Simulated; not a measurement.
# Simulated STM of W(100)-(2x1)-Te, hollow site, part 2 of 3

What would an STM show on W(100)-(2x1)-Te, hollow site at several biases?

Plane-wave DFT, PBE-D3(BJ), built-in PAW (the session's first sound run).

So far, work function, upper face (eV): step 2 (relaxation) 4.21.

### 3. Band densities for the images

This step: plane-wave DFT, PBE-D3(BJ), built-in PAW; Tersoff-Hamann images.

In the Tersoff-Hamann model the current follows the density of the states between the Fermi level and the bias, at the tip's place. That density is a faint tail, so the mesh is dense, empty bands are added and converged tightly, and narrow windows give the spectrum.

File input.yaml:

```yaml
crystal:
  lattice:
    - [6.32, 0.0, 0.0]
    - [0.0, 3.16, 0.0]
    - [0.0, 0.0, 25.4097846779]
  atoms:
    - { symbol: W, position: [0.0, 0.0, 0.3345168055] }
    - { symbol: W, position: [0.5, 0.0, 0.3345168055] }
    - { symbol: W, position: [0.25, 0.5, 0.3966975765] }
    - { symbol: W, position: [0.75, 0.5, 0.3966975765] }
    - { symbol: W, position: [-0.0023706649, 0.0, 0.4583825387] }
    - { symbol: W, position: [0.5023706649, 0.0, 0.4583825387] }
    - { symbol: W, position: [0.25, 0.5, 0.5194127179] }
    - { symbol: W, position: [0.75, 0.5, 0.5229010575] }
    - { symbol: W, position: [0.0127647464, 0.0, 0.5801696308] }
    - { symbol: W, position: [0.4872352536, 0.0, 0.5801696308] }
    - { symbol: Te, position: [0.25, 0.5, 0.6547543287] }
kpoints:
  mp_grid: { grid: [10, 20, 1] }
hamiltonian:
  xc: pbe
  dispersion: d3bj
scf:
  occupations: { method: fermi_dirac, width: 0.05 }
  convergence: { dr2_threshold: 1.0e-09 }
  n_extra_bands: 23
efield:
  axis: 3
  dipole_correction: true
  ramp_position: 0.97
  ramp_width: 0.06
output:
  band_densities:
    - { e_range: [-0.2, 0] }
    - { e_range: [-0.7, 0] }
    - { e_range: [-1.5, 0] }
    - { e_range: [0, 0.2] }
    - { e_range: [0, 0.7] }
    - { e_range: [0, 1.5] }
    - { e_range: [-2.0, -1.8] }
    - { e_range: [-1.8, -1.6] }
    - { e_range: [-1.6, -1.4] }
    - { e_range: [-1.4, -1.2] }
    - { e_range: [-1.2, -1.0] }
    - { e_range: [-1.0, -0.8] }
    - { e_range: [-0.8, -0.6] }
    - { e_range: [-0.6, -0.4] }
    - { e_range: [-0.4, -0.2] }
    - { e_range: [0.2, 0.4] }
    - { e_range: [0.4, 0.6] }
    - { e_range: [0.6, 0.8] }
    - { e_range: [0.8, 1.0] }
    - { e_range: [1.0, 1.2] }
    - { e_range: [1.2, 1.4] }
    - { e_range: [1.4, 1.6] }
    - { e_range: [1.6, 1.8] }
    - { e_range: [1.8, 2.0] }
  band_residual_tolerance: 0.0001
  dos: { projected: true, e_range: [-5, 4] }
  write_potential: true
  write_density: true
  volumetric_format: npy
```

Command:

```console
dft run input.yaml --threads 4 --pin off --max-ram 6144MiB --backend cpu --events-out ev --progress --plain --runs-dir out
```

Numbers of over 12 decimals in the logs are rounded to 6 here.

Output:

```text
[...]
Crystal: 11 atoms, lattice volume = 507.464 Å³
Basis set: ecut = 420 eV, 9939 PW (Γ)
Bands: 101, of which v1, the nominal top of the filled ones, is band 78 counted from 1 (77 counted from 0)
Symmetry: 4 space group operations
[...]
k-points: 66 of 200
[...]
SCF iter   1: F=—  HF=-110825.827099 eV  |F-HF|=—  |Δ(HF+E_count)|=         —  Δρ=5.79e-3  dr2=4.74e-1  ethr=1.77e-3  p=0.030 e·Å  D=1.07e-2 V/Å  ΔV_dip=-0.27 eV  dr2_dipole=3.40e-2  V_vac-E_F(+/−)=4.01/4.29 eV  ⟨swp⟩=9.0  Hψ=31092  notcnv=0  defer=284
[...]
SCF iter  11: F=-110825.781779 eV  HF=-110825.781779 eV  |F-HF|=1.02e-10  |Δ(HF+E_count)|=   1.25e-9  Δρ=2.65e-7  dr2=8.20e-10  ethr=1.00e-12  p=0.006 e·Å  D=2.20e-3 V/Å  ΔV_dip=-0.06 eV  dr2_dipole=4.88e-12  V_vac-E_F(+/−)=4.20/4.26 eV  ⟨swp⟩=17.8  Hψ=32230  notcnv=0
SCF 1 converged in 11 iterations: F = -110825.781779 eV  dr2 = 8.20e-10
[...]
NSCF: frozen V_eff on 13 k-points
efield: sawtooth ramp at fractional position 0.9700 (kept from the solve that this one continues, or follows in the run), width 0.0600; the density the first Hamiltonian is built on has a dipole p = 0.006 e·Å; the dipole correction subtracts the counter field D = 2.20e-3 V/Å, which shifts the + side's vacuum level by -0.06 eV against the − side's; the planar-averaged density in the ramp window peaks in size at 1.7e-6 e/Å³
[...]
SCF converged after 11 iterations
Free energy (F): -110825.781779 eV
[...]
Internal energy: -110825.682047 eV  (E = F + TS)
E sigma→0 (E₀):  -110825.731913 eV
Entropy (-TS):   -0.099732 eV (-9.067 meV/atom)
Fermi energy:    5.075004 eV
Dipole field:    D = 0.002206 V/Å  (p = 0.006187 e·Å, saw-weighted, corrected)
Work function:   Φ+ = 4.2030 eV   Φ− = 4.2591 eV
[...]
--- Band table (eV; the first three rows and the last of 66) ---
  k-point 0: bands = [... 74 lower, 4.7073, 4.7394, 4.7751, 4.8369, 5.0974, 5.1256, 5.1429, 5.2802, ... 19 higher]
  k-point 1: bands = [... 74 lower, 4.6314, 4.6730, 4.8477, 4.8900, 4.9473, 5.1308, 5.2589, 5.5745, ... 19 higher]
  k-point 2: bands = [... 74 lower, 4.5861, 4.6809, 4.7808, 4.9530, 5.0394, 5.2194, 5.3343, 5.5805, ... 19 higher]
  k-point 65: bands = [... 74 lower, 4.2714, 4.5798, 4.6078, 4.8857, 5.0706, 5.8112, 5.8163, 6.1363, ... 19 higher]
--- Band densities, each state counted as filled ---
  window                                       electrons  max residual (eV)  cut levels
  e_range: [-0.2, 0]                            2.340000             4.1e-6           0
  e_range: [-0.7, 0]                            7.300000             4.1e-6           0
  e_range: [-1.5, 0]                           14.310000             4.1e-6           0
  e_range: [0, 0.2]                             2.380000             2.1e-5           0
  e_range: [0, 0.7]                             6.400000             3.4e-5           0
  e_range: [0, 1.5]                            14.190000             3.4e-5           0
  e_range: [-2, -1.8]                           2.450000             2.6e-6           0
  e_range: [-1.8, -1.6]                         2.660000             2.6e-6           0
  e_range: [-1.6, -1.4]                         1.990000             2.4e-6           0
  e_range: [-1.4, -1.2]                         1.940000             2.5e-6           0
  e_range: [-1.2, -1]                           1.450000             2.7e-6           0
  e_range: [-1, -0.8]                           1.630000             2.4e-6           0
  e_range: [-0.8, -0.6]                         2.200000             2.4e-6           0
  e_range: [-0.6, -0.4]                         2.320000             2.3e-6           0
  e_range: [-0.4, -0.2]                         1.520000             2.9e-6           0
  e_range: [0.2, 0.4]                           1.630000             2.2e-5           0
  e_range: [0.4, 0.6]                           1.390000             3.4e-5           0
  e_range: [0.6, 0.8]                           1.540000             3.3e-5           0
  e_range: [0.8, 1]                             2.190000             3.4e-5           0
  e_range: [1, 1.2]                             2.180000             3.4e-5           0
  e_range: [1.2, 1.4]                           1.960000             3.4e-5           0
  e_range: [1.4, 1.6]                           2.410000             3.3e-5           0
  e_range: [1.6, 1.8]                           2.480000             3.5e-5           0
  e_range: [1.8, 2]                             2.830000             3.4e-5           0
```

It took 1.9 min on 4 threads of Intel Xeon 6975P-C (Granite Rapids), shared host; peak memory 3.7 GiB; 7.3 min of CPU time.

Numbers from this step:

```
energy at zero smearing        : -110825.7319 eV
work function, upper face      : 4.203 eV
work function, lower face      : 4.259 eV
dipole along the normal        : 0.006187 e·Å
decay constant at -0.2 V       : 1.153 Å⁻¹
decay constant at -0.7 V       : 1.174 Å⁻¹
decay constant at -1.5 V       : 1.217 Å⁻¹
decay constant at +0.2 V       : 1.133 Å⁻¹
decay constant at +0.7 V       : 1.122 Å⁻¹
decay constant at +1.5 V       : 1.056 Å⁻¹
step between the vacuum levels : -0.05605 eV
```

Tip height over the top atom over a1 and a2. Constant current at the density 1.948e-04 e/Å^3, sample bias +0.7 V.

Ten even steps from '_' (1.69 Å) to '@' (2.85 Å):
```
**##%%%%@@@@@@@@@@%%##**++==--::::::::::--==++
**##%%%%@@@@@@@@@@%%##**++==--::::::::::--==++
**##%%%%@@@@@@@@@@%%##**++==--::::..::::--==++
**##%%%%@@@@@@@@@@%%##**++==--::......::--==++
++##%%%%@@@@@@@@@@%%##**++--::::......::--==++
++##%%@@@@@@@@@@@@%%##**==--::........::::--++
++##%%@@@@@@@@@@@@%%##**==--::..........::--++
++**%%@@@@@@@@@@@@%%##++==--::..______..::--==
++**%%@@@@@@@@@@@@%%##++==::..________....--==
++**%%%%@@@@@@@@@@%%##++==::..__________..::==
++**%%%%@@@@@@@@@@%%##++--::..__________..::==
++**%%%%@@@@@@@@@@%%##++--::..__________..::==
++**%%%%@@@@@@@@@@%%##++--::..__________..::==
++**%%%%@@@@@@@@@@%%##++==::..__________..::==
++**%%@@@@@@@@@@@@%%##++==::..________....--==
++**%%@@@@@@@@@@@@%%##++==--::..______..::--==
++##%%@@@@@@@@@@@@%%##**==--::..........::--++
++##%%@@@@@@@@@@@@%%##**==--::........::::--++
++##%%%%@@@@@@@@@@%%##**++--::::......::--==++
**##%%%%@@@@@@@@@@%%##**++==--::......::--==++
**##%%%%@@@@@@@@@@%%##**++==--::::..::::--==++
**##%%%%@@@@@@@@@@%%##**++==--::::::::::--==++
**##%%%%@@@@@@@@@@%%##**++==--::::::::::--==++
**##%%%%@@@@@@@@@@%%##**++==--::::::::::--==++
```
Columns: a1 from 0 to 0.978; rows upwards: a2 from 0 to 0.958.

Tip height over the top atom over a1 and a2. Constant current at the density 6.996e-06 e/Å^3, sample bias +0.7 V.

Values in Å, 12 rows by 16 columns, each cell a mean:
```
3.99 4.11 4.21 4.26 4.27 4.24 4.17 4.05 3.92 3.76 3.63 3.54 3.54 3.61 3.74 3.88
3.99 4.11 4.20 4.26 4.27 4.23 4.17 4.05 3.92 3.75 3.62 3.53 3.52 3.59 3.73 3.87
3.98 4.10 4.20 4.25 4.26 4.23 4.16 4.04 3.91 3.73 3.60 3.51 3.50 3.57 3.72 3.86
3.97 4.09 4.20 4.25 4.26 4.23 4.16 4.03 3.89 3.72 3.58 3.49 3.48 3.55 3.70 3.85
3.97 4.09 4.19 4.25 4.26 4.23 4.16 4.03 3.89 3.70 3.56 3.46 3.46 3.53 3.68 3.84
3.96 4.09 4.19 4.25 4.26 4.23 4.15 4.02 3.88 3.69 3.55 3.45 3.45 3.52 3.68 3.83
3.96 4.09 4.19 4.25 4.26 4.23 4.15 4.02 3.88 3.70 3.55 3.46 3.45 3.53 3.68 3.84
3.97 4.09 4.20 4.25 4.26 4.23 4.16 4.03 3.89 3.71 3.57 3.47 3.47 3.54 3.69 3.84
3.98 4.10 4.20 4.25 4.26 4.23 4.16 4.04 3.90 3.72 3.59 3.50 3.49 3.56 3.71 3.86
3.98 4.10 4.20 4.25 4.27 4.23 4.16 4.04 3.91 3.74 3.61 3.52 3.51 3.58 3.72 3.87
3.99 4.11 4.21 4.26 4.27 4.23 4.17 4.05 3.92 3.75 3.62 3.54 3.53 3.60 3.74 3.88
3.99 4.11 4.21 4.26 4.27 4.24 4.17 4.05 3.92 3.76 3.63 3.55 3.54 3.61 3.74 3.88
```
Columns: a1 from 0 to 0.978; rows upwards: a2 from 0 to 0.958.

Tip height over the top atom over a1 and a2. Constant current at the density 2.308e-05 e/Å^3, sample bias +1.5 V.

Ten even steps from '_' (3.16 Å) to '@' (4.30 Å):
```
**##%%@@@@@@@@@@@@%%%%##**==--::......::--++**
**##%%@@@@@@@@@@@@%%%%##**==--::......::--++**
**##%%@@@@@@@@@@@@%%%%##**==--::......::--++**
**##%%@@@@@@@@@@@@%%%%##**==--::......::--++**
**##%%@@@@@@@@@@@@%%%%##++==--::......::--==**
**##%%@@@@@@@@@@@@%%%%##++==--....__..::--==**
**##%%@@@@@@@@@@@@%%%%##++==--..____..::--==**
**##%%@@@@@@@@@@@@%%%%##++==::..______..--==**
**##%%@@@@@@@@@@@@%%%%##++==::..______..--==**
**##%%@@@@@@@@@@@@%%%%**++==::..______..--==**
**##%%@@@@@@@@@@@@%%%%**++==::..______..--==**
**##%%@@@@@@@@@@@@%%%%**++==::..______..--==**
**##%%@@@@@@@@@@@@%%%%**++==::..______..--==**
**##%%@@@@@@@@@@@@%%%%**++==::..______..--==**
**##%%@@@@@@@@@@@@%%%%##++==::..______..--==**
**##%%@@@@@@@@@@@@%%%%##++==::..______..--==**
**##%%@@@@@@@@@@@@%%%%##++==--..____..::--==**
**##%%@@@@@@@@@@@@%%%%##++==--....__..::--==**
**##%%@@@@@@@@@@@@%%%%##++==--::......::--==**
**##%%@@@@@@@@@@@@%%%%##**==--::......::--++**
**##%%@@@@@@@@@@@@%%%%##**==--::......::--++**
**##%%@@@@@@@@@@@@%%%%##**==--::......::--++**
**##%%@@@@@@@@@@@@%%%%##**==--::......::--++**
**##%%@@@@@@@@@@@@%%%%##**==--::......::--++**
```
Columns: a1 from 0 to 0.978; rows upwards: a2 from 0 to 0.958.

Tip height over the top atom over a1 and a2. Constant current at the density 6.920e-05 e/Å^3, sample bias -0.2 V.

Ten even steps from '_' (1.68 Å) to '@' (2.94 Å):
```
==**##%%%%@@@@@@%%##**==--::..............::--
==**##%%%%@@@@@@%%##**==--::......__......::--
==**##%%@@@@@@@@%%##**++--::....____......::--
==**##%%@@@@@@@@%%##**++--::....______....::--
==**##%%@@@@@@@@%%##**++--::..________....::--
==**##%%@@@@@@@@%%##**++--::..__________..::--
==**##%%@@@@@@@@%%%%**++--....__________..::--
==**##%%@@@@@@@@@@%%**++--..____________..::--
==**##%%@@@@@@@@@@%%**++--..______________..--
==**##%%@@@@@@@@@@%%**++--..______________..--
==**##%%@@@@@@@@@@%%**++--..______________..--
==**##%%@@@@@@@@@@%%**++--..______________..--
==**##%%@@@@@@@@@@%%**++--..______________..--
==**##%%@@@@@@@@@@%%**++--..______________..--
==**##%%@@@@@@@@@@%%**++--..______________..--
==**##%%@@@@@@@@@@%%**++--..____________..::--
==**##%%@@@@@@@@%%%%**++--....__________..::--
==**##%%@@@@@@@@%%##**++--::..__________..::--
==**##%%@@@@@@@@%%##**++--::..________....::--
==**##%%@@@@@@@@%%##**++--::....______....::--
==**##%%@@@@@@@@%%##**++--::....____......::--
==**##%%%%@@@@@@%%##**==--::......__......::--
==**##%%%%@@@@@@%%##**==--::..............::--
==**##%%%%@@@@@@%%##**==--::..............::--
```
Columns: a1 from 0 to 0.978; rows upwards: a2 from 0 to 0.958.

Density over a1 and a2. Constant height 4 Å over the top atom, sample bias +0.2 V.

Values in units of 1e-6 e/Å³, 12 rows by 16 columns, each cell a mean:
```
2.9 3.7 4.7 5.3 5.4 5.0 4.3 3.3 2.4 1.7 1.3 1.1 1.1 1.3 1.7 2.2
2.8 3.7 4.6 5.2 5.4 5.0 4.2 3.2 2.4 1.7 1.3 1.1 1.1 1.2 1.6 2.2
2.7 3.6 4.5 5.1 5.3 4.9 4.1 3.1 2.3 1.6 1.3 1.1 1.0 1.2 1.6 2.1
2.7 3.5 4.4 5.0 5.2 4.8 4.0 3.0 2.3 1.6 1.2 1.0 1.0 1.2 1.5 2.1
2.6 3.4 4.3 4.9 5.1 4.7 4.0 3.0 2.2 1.5 1.2 1.0 1.0 1.1 1.5 2.0
2.6 3.4 4.3 4.9 5.0 4.6 3.9 2.9 2.2 1.5 1.2 1.0 1.0 1.1 1.5 2.0
2.6 3.4 4.3 4.9 5.0 4.6 3.9 2.9 2.2 1.5 1.2 1.0 1.0 1.1 1.5 2.0
2.6 3.4 4.4 5.0 5.1 4.7 4.0 3.0 2.2 1.6 1.2 1.0 1.0 1.1 1.5 2.0
2.7 3.5 4.5 5.1 5.2 4.8 4.1 3.1 2.3 1.6 1.2 1.0 1.0 1.2 1.6 2.1
2.8 3.6 4.6 5.2 5.3 4.9 4.2 3.2 2.4 1.7 1.3 1.1 1.1 1.2 1.6 2.2
2.8 3.7 4.7 5.3 5.4 5.0 4.3 3.2 2.4 1.7 1.3 1.1 1.1 1.2 1.7 2.2
2.9 3.7 4.7 5.3 5.5 5.1 4.3 3.3 2.5 1.7 1.3 1.1 1.1 1.3 1.7 2.2
```
Columns: a1 from 0 to 0.978; rows upwards: a2 from 0 to 0.958.

The local density of states 4 A over the top atom by energy, zero at the Fermi level; values in e/(Å³ eV):

```tsv
energy (eV)	mean over the cell	over Te (atom 11)	over W (atom 9)
-1.90	4.9e-6	1.2e-5	3.5e-6
-1.70	6.0e-6	1.6e-5	4.2e-6
-1.50	3.8e-6	9.2e-6	2.8e-6
-1.30	4.7e-6	1.2e-5	3.4e-6
-1.10	3.1e-6	7.5e-6	2.4e-6
-0.90	9.3e-6	2.5e-5	6.3e-6
-0.70	2.0e-5	5.2e-5	1.5e-5
-0.50	7.6e-6	1.7e-5	6.0e-6
-0.30	1.4e-5	3.4e-5	1.1e-5
-0.10	1.1e-5	2.5e-5	9.4e-6
0.10	1.4e-5	2.5e-5	1.3e-5
0.30	7.3e-6	1.3e-5	6.9e-6
0.50	6.3e-6	1.4e-5	5.3e-6
0.70	1.6e-5	3.2e-5	1.4e-5
0.90	1.8e-5	3.7e-5	1.7e-5
1.10	3.0e-5	6.1e-5	2.7e-5
1.30	1.6e-5	3.2e-5	1.4e-5
1.50	3.2e-5	5.9e-5	2.9e-5
1.70	2.1e-5	3.6e-5	1.9e-5
1.90	2.5e-5	4.2e-5	2.3e-5
```

States from -0.7 to 0 eV. The planar mean of the window's density by height over the top atom:

```tsv
height over the top atom (Å)	planar mean of the window's density (e/Å³)
1.50	0.00223
1.75	0.00136
2.00	8.0e-4
2.25	4.7e-4
2.50	2.7e-4
2.75	1.5e-4
3.00	8.7e-5
3.25	4.9e-5
3.50	2.7e-5
3.75	1.5e-5
4.00	8.5e-6
4.25	4.7e-6
4.50	2.6e-6
4.75	1.4e-6
5.00	8.0e-7
5.25	4.4e-7
5.50	2.4e-7
5.75	1.3e-7
6.00	7.4e-8
6.25	4.1e-8
6.50	2.2e-8
6.75	1.2e-8
7.00	6.8e-9
```

Projected DOS per atom over height of the atomic layer and energy from the Fermi level. Layers: W2 W2 W2 W2 W2 Te from below.

Values in states/eV, 22 rows by 6 columns, each cell a mean:
```
1.17 2.07 1.54 2.07 1.82 0.60
0.75 1.19 1.37 1.47 1.39 0.62
0.58 0.99 1.30 1.14 1.05 0.44
0.95 1.08 1.34 1.17 0.80 0.31
1.90 1.33 1.22 0.93 0.61 0.25
1.55 0.84 0.96 0.68 0.57 0.24
1.29 0.58 0.88 0.53 1.11 0.29
1.16 0.42 0.63 0.43 1.05 0.33
1.86 0.41 0.60 0.35 1.61 0.35
2.13 0.40 0.39 0.38 1.04 0.24
1.84 0.74 0.39 0.71 1.40 0.45
0.91 0.53 0.36 0.61 0.99 0.33
1.13 0.81 0.84 0.82 1.11 0.34
1.26 1.03 1.14 1.02 1.22 0.57
1.40 1.13 1.21 1.23 1.20 0.75
1.32 1.26 1.17 1.27 1.21 0.70
1.16 1.81 1.58 1.82 1.08 1.22
0.40 0.97 1.02 1.17 1.06 1.21
0.41 0.80 0.72 0.71 0.67 0.66
1.42 1.66 1.09 0.96 0.79 0.77
0.52 0.71 0.78 0.69 0.50 0.64
0.28 0.70 0.96 0.92 0.62 0.80
```
Columns: height of the atomic layer (Å) from 8.5 to 16.6 (not evenly spaced); rows upwards: energy from the Fermi level (eV) from -4.97 to 3.36.

Band density in the ca plane at fractional y = 0.500, with atoms of W and Te within 0.2 Å of it.

Values in units of 1e-2 Å⁻³, 9 rows by 16 columns, each cell a mean:
```
1.7 0.8 0.5 0.5 0.5 0.4 0.4 0.6 0.3 0.1 0.0 0.0 0.0 0.0 0.0 0.0
0.6 0.5 1.1 0.6 0.5 1.1 0.8 0.3 0.2 0.1 0.0 0.0 0.0 0.0 0.0 0.0
0.5 0.4 1.1 0.5 0.5 1.1 0.8 0.2 0.2 0.1 0.0 0.0 0.0 0.0 0.0 0.0
1.4 0.8 0.6 0.5 0.5 0.5 0.5 0.5 0.3 0.1 0.0 0.0 0.0 0.0 0.0 0.0
2.1 0.8 0.3 0.4 0.5 0.3 0.3 0.8 0.4 0.1 0.0 0.0 0.0 0.0 0.0 0.0
1.1 0.8 0.9 0.7 0.6 0.9 0.6 0.4 0.3 0.3 0.2 0.0 0.0 0.0 0.0 0.0
0.3 0.4 1.3 0.6 0.7 1.3 1.0 0.2 0.2 0.4 0.3 0.0 0.0 0.0 0.0 0.0
0.8 0.8 1.1 0.7 0.6 1.1 0.7 0.4 0.3 0.3 0.2 0.0 0.0 0.0 0.0 0.0
2.0 0.8 0.3 0.5 0.5 0.4 0.3 0.7 0.4 0.1 0.1 0.0 0.0 0.0 0.0 0.0
```
Columns run along c (16.0 Å, from fractional 0.30 to 0.93 of the cell), rows up along a (6.3 Å). Atoms in or near the plane, at fractional coordinates: W at (0.40, 0.25), W at (0.40, 0.75), W at (0.52, 0.25), W at (0.52, 0.75), Te at (0.65, 0.25).

[end of part 2 of 3]

[Logs are printed without paths, hosts, clocks, repeated set-up lines and the standing remarks that a program may print on its own settings, such as how far it seeks lower states.]

[Hosts, paths, dates, database ids (printed as entryN), source tags and the programs' standing remarks are cut or masked in the printed files.]
